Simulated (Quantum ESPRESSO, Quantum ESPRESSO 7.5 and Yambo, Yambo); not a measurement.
# A GW chain in Yambo: LiBr (honeycomb monolayer)

Aim: the G0W0 gap of LiBr (honeycomb monolayer) on PBE, step by step.

Calculated with Quantum ESPRESSO 7.5 and Yambo 5.3.0; PBE and many-body steps on it, plane waves.

Report form: the programs' logs are mostly left out.

## (1) The starting structure

The cell holds 2 atoms: 1 Li and 1 Br. Its edges and angles: a = 4.238 Å, b = 4.238 Å, c = 14.000 Å, α = 90.0°, β = 90.0°, γ = 120.0°. Vacuum lies along c.

The structure was relaxed with PBE. The runs that relaxed it are not among those shown.

## (2) Ground state

This step: Quantum ESPRESSO 7.5; DFT, PBE, plane waves, norm-conserving pseudopotentials.

The ground-state density comes first.

The input, pw.in:

```
&control
  calculation = 'scf'
  prefix = 'x'
  outdir = 'o'
  pseudo_dir = 'pseudo'
/
&system
  ibrav = 0
  nat = 2
  ntyp = 2
  ecutwfc = 76.0
  nbnd = 15
  force_symmorphic = .true.
/
&electrons
  conv_thr = 1e-10
  electron_maxstep = 80
  mixing_beta = 0.5
/
ATOMIC_SPECIES
  Li 6.94 Li.upf
  Br 79.904 Br.upf
CELL_PARAMETERS angstrom
  4.2378004608 -0.0000000002 0.0000000000
  -2.1189002302 3.6700428553 0.0000000000
  0.0000000000 0.0000000000 14.0000000000
ATOMIC_POSITIONS crystal
  Li 0.3333333333 0.6666666667 0.4998186375
  Br 0.6666666667 0.3333333333 0.5001813625
K_POINTS automatic
  9 9 1 0 0 0
```

Run with:

```console
$ OMP_NUM_THREADS=1 mpirun -n 4 pw.x -nk 4 -in pw.in > pw.out
```

Elapsed: 15 s, on 4 MPI ranks of Arm Neoverse V1, shared host; peak memory 0.55 GiB.

This step gave:

```yaml
total_energy: -3882.7536 eV
gap: 5.270 eV
k_of_the_valence_top: 0.3333, 0.3333, 0
k_of_the_conduction_bottom: 0, 0, 0
least_direct_gap: 5.456 eV
```

The gap is indirect, with the least direct gap 0.19 eV higher.

## (3) Bands along the symmetry lines

Levels along a band path, at the cheap level, show where the edges lie and whether the meshes to come will hold them.

The input, pw.in:

```
&control
  calculation = 'bands'
  prefix = 'x'
  outdir = 'o'
  pseudo_dir = 'pseudo'
/
&system
  ibrav = 0
  nat = 2
  ntyp = 2
  ecutwfc = 76.0
  nbnd = 16
  force_symmorphic = .true.
/
&electrons
  conv_thr = 1e-9
  electron_maxstep = 80
  diago_full_acc = .true.
  diago_thr_init = 5e-6
/
ATOMIC_SPECIES
  Li 6.94 Li.upf
  Br 79.904 Br.upf
CELL_PARAMETERS angstrom
  4.2378004608 -0.0000000002 0.0000000000
  -2.1189002302 3.6700428553 0.0000000000
  0.0000000000 0.0000000000 14.0000000000
ATOMIC_POSITIONS crystal
  Li 0.3333333333 0.6666666667 0.4998186375
  Br 0.6666666667 0.3333333333 0.5001813625
K_POINTS crystal
  25
  0.00000000 0.00000000 0.00000000 1
  0.06250000 0.00000000 0.00000000 1
  0.12500000 0.00000000 0.00000000 1
  0.18750000 0.00000000 0.00000000 1
  0.25000000 0.00000000 0.00000000 1
  0.31250000 0.00000000 0.00000000 1
  0.37500000 0.00000000 0.00000000 1
  0.43750000 0.00000000 0.00000000 1
  0.50000000 0.00000000 0.00000000 1
  0.47916667 0.04166667 0.00000000 1
  0.45833333 0.08333333 0.00000000 1
  0.43750000 0.12500000 0.00000000 1
  0.41666666 0.16666666 0.00000000 1
  0.39583333 0.20833333 0.00000000 1
  0.37500000 0.25000000 0.00000000 1
  0.35416666 0.29166666 0.00000000 1
  0.33333333 0.33333333 0.00000000 1
  0.29166666 0.29166666 0.00000000 1
  0.25000000 0.25000000 0.00000000 1
  0.20833333 0.20833333 0.00000000 1
  0.16666666 0.16666666 0.00000000 1
  0.12500000 0.12500000 0.00000000 1
  0.08333333 0.08333333 0.00000000 1
  0.04166667 0.04166667 0.00000000 1
  0.00000000 0.00000000 0.00000000 1
```

The job ended after 13 s (4 MPI ranks; peak memory 0.42 GiB; 52 s of CPU time).

Numbers from this step:

- gap: 5.271 eV
- k of the valence top: 0.3333, 0.3333, 0
- k of the conduction bottom: 0, 0, 0
- least direct gap: 5.456 eV

The gap is 5.271 eV, as in the run before at this level.

The electronic bands at the labelled points (eV, zero at the top of the highest filled band):

```
  point  band 7  band 8  band 9  band 10  band 11  band 12  band 13  band 14
      Γ  -12.38   -0.49   -0.19    -0.19     5.27     6.70     7.05     8.48
halfway  -12.33   -0.87   -0.41    -0.29     6.18     6.96     7.70     8.56
      M  -12.27   -1.42   -0.62    -0.06     6.94     7.21     8.80     9.17
halfway  -12.27   -1.38   -0.78    -0.03     7.09     7.83     8.92     9.16
      K  -12.26   -1.33   -0.96     0.00     7.31     8.67     9.07     9.09
halfway  -12.31   -0.97   -0.52    -0.23     6.48     7.01     7.98     8.69
      Γ  -12.38   -0.49   -0.19    -0.19     5.27     6.70     7.05     8.48
```

## (4) Empty states on the mesh, 6×6×1 mesh, 182 bands

The sums over transitions need many empty states on a uniform mesh; this step solves for them.

The input, pw.in:

```
&control
  calculation = 'nscf'
  prefix = 'x'
  outdir = 'o'
  pseudo_dir = 'pseudo'
/
&system
  ibrav = 0
  nat = 2
  ntyp = 2
  ecutwfc = 76.0
  nbnd = 182
  force_symmorphic = .true.
/
&electrons
  conv_thr = 1e-9
  electron_maxstep = 80
  diago_full_acc = .true.
  diago_thr_init = 5e-6
/
ATOMIC_SPECIES
  Li 6.94 Li.upf
  Br 79.904 Br.upf
CELL_PARAMETERS angstrom
  4.2378004608 -0.0000000002 0.0000000000
  -2.1189002302 3.6700428553 0.0000000000
  0.0000000000 0.0000000000 14.0000000000
ATOMIC_POSITIONS crystal
  Li 0.3333333333 0.6666666667 0.4998186375
  Br 0.6666666667 0.3333333333 0.5001813625
K_POINTS automatic
  6 6 1 0 0 0
```

Run time: 64 s. Hardware: 4 MPI ranks; peak memory 1.3 GiB.

This step gave:

```yaml
gap: 5.271 eV
k_of_the_valence_top: 0.3333, 0.3333, 0
k_of_the_conduction_bottom: 0, 0, 0
least_direct_gap: 5.456 eV
k_points_computed: 7
lowest_point_of_the_top_converged_band_above_the_valence_top: 52.4105 eV
```

On this mesh the gap is 5.271 eV.

## (5) Conversion and set-up

This step: Yambo 5.3.0; conversion and set-up on PBE, plane waves, norm-conserving pseudopotentials.

The states are converted to the many-body program's format and the q mesh is built.

Run with:

```console
$ (cd o/x.save; p2y > p2y.log; mv SAVE ../..); yambo > setup.log
```

## (6) Screening and self-energy, 6×6×1 mesh, 182 bands, screening to 142.9 eV

G0W0 replaces the xc potential by the self-energy, built once from these orbitals. Only a window of levels is corrected, while the sums run over the empty bands that the input names.

This step: G0W0 on PBE, plane waves, norm-conserving pseudopotentials.

The input, gw1.in:

```
HF_and_locXC
gw0
dyson
ppa
em1d
rim_cut
rim_w
RandQpts= 3000000
RandGvec= 100 RL
CUTGeo= "slab z"
RandGvecW= 9 RL
EXXRLvcs= 76 Ry
VXCRLvcs= 304 Ry
Chimod= "HARTREE"
% BndsRnXp
 1 | 182 |
%
NGsBlkXp= 10.5 Ry
% LongDrXp
 1 | 1 | 0 |
%
% GbndRnge
 1 | 182 |
%
DysSolver= "n"
ExtendOut
PPAPntXp= 27.21138 eV
% QPkrange
 7 | 7 | 9 | 12 |
 1 | 1 | 9 | 12 |
%
```

Run with:

```console
$ OMP_NUM_THREADS=1 mpirun -n 4 yambo -F gw1.in -J gw1 -C gw1 > gw1.log
```

Numbers from this step:

```
G0W0 gap on the points computed              : 9.771 eV
starting gap on the mesh                     : 5.271 eV
k of the valence top                         : 0.3333, 0.3333, 0
k of the conduction bottom                   : 0, 0, 0
least direct G0W0 gap on the computed points : 9.849 eV
Z at the valence top                         : 0.8512
Z at the conduction bottom                   : 0.9175
```

The gap on the mesh goes from 5.27 eV to 9.77 eV, a correction of +4.50 eV.

Limits: finite bands, cutoff and mesh; no spin-orbit coupling. v1 is the top filled band, c1 the lowest empty one. The levels before and after the correction (eV, zero at the valence-band top of each column):

|  | conduction bottom | valence top |
| --- | --- | --- |
| Kohn-Sham | 5.27 | 0.00 |
| G0W0 | 9.77 | 0.00 |

```csv
,level,energy (eV)
Kohn-Sham,Γ v2-v1,-0.186
Kohn-Sham,Γ c1,5.271
Kohn-Sham,Γ c2,6.701
Kohn-Sham,(0.333 0.333 0) v2,-0.962
Kohn-Sham,(0.333 0.333 0) v1,0.000
Kohn-Sham,(0.333 0.333 0) c1,7.310
Kohn-Sham,(0.333 0.333 0) c2,8.668
G0W0,Γ v2-v1,-0.079
G0W0,Γ c1,9.771
G0W0,Γ c2,10.796
G0W0,(0.333 0.333 0) v2,-0.932
G0W0,(0.333 0.333 0) v1,0.000
G0W0,(0.333 0.333 0) c1,12.217
G0W0,(0.333 0.333 0) c2,13.364
```

## (7) Where the time went

Times are wall times on the hardware named with each run, good to a factor of about two.

```
                          step    time  memory (GiB)
                  ground state    15 s          0.55
bands along the symmetry lines    13 s          0.42
      empty states on the mesh    64 s           1.3
```

## (8) Outcome

```json
{
  "PBE gap": "5.27 eV, indirect",
  "G0W0 gap on the mesh": "9.77 eV",
  "GW settings": "6×6×1 mesh, 182 bands, screening to 142.9 eV, Godby-Needs plasmon pole",
  "known limits": "not at the basis limit; no spin-orbit coupling"
}
```

G0W0 moves the gap on the mesh from 5.27 eV to 9.77 eV (+4.50 eV), with Z of 0.85 and 0.92 at the edges. Only 2 of the mesh's irreducible points were corrected, so a valley elsewhere could overtake. The dearest step here is «screening and self-energy». Bands and cutoff are finite, so the gap is not at the basis limit. The miss can reach some tenths of an eV and take either sign; the mesh is an error of its own. In the G0W0 run levels were corrected at 2 k points alone, so a gap called «on the mesh» is the least over those, and an edge elsewhere would be missed. The many-body steps are scalar-relativistic: spin-orbit coupling is not in them.

[Paths, hosts, dates, memory and timing lines, banners, echoed tables and standing remarks are left out of the program output.]

[Logs are printed without paths, hosts, clocks, repeated set-up lines and the standing remarks that a program may print on its own settings, such as how far it seeks lower states.]

[Runs of the session that timed out or met a known fault of the program may be left out.]

[Hosts, paths, dates, database ids (printed as entryN), source tags and the programs' standing remarks are cut or masked in the printed files.]
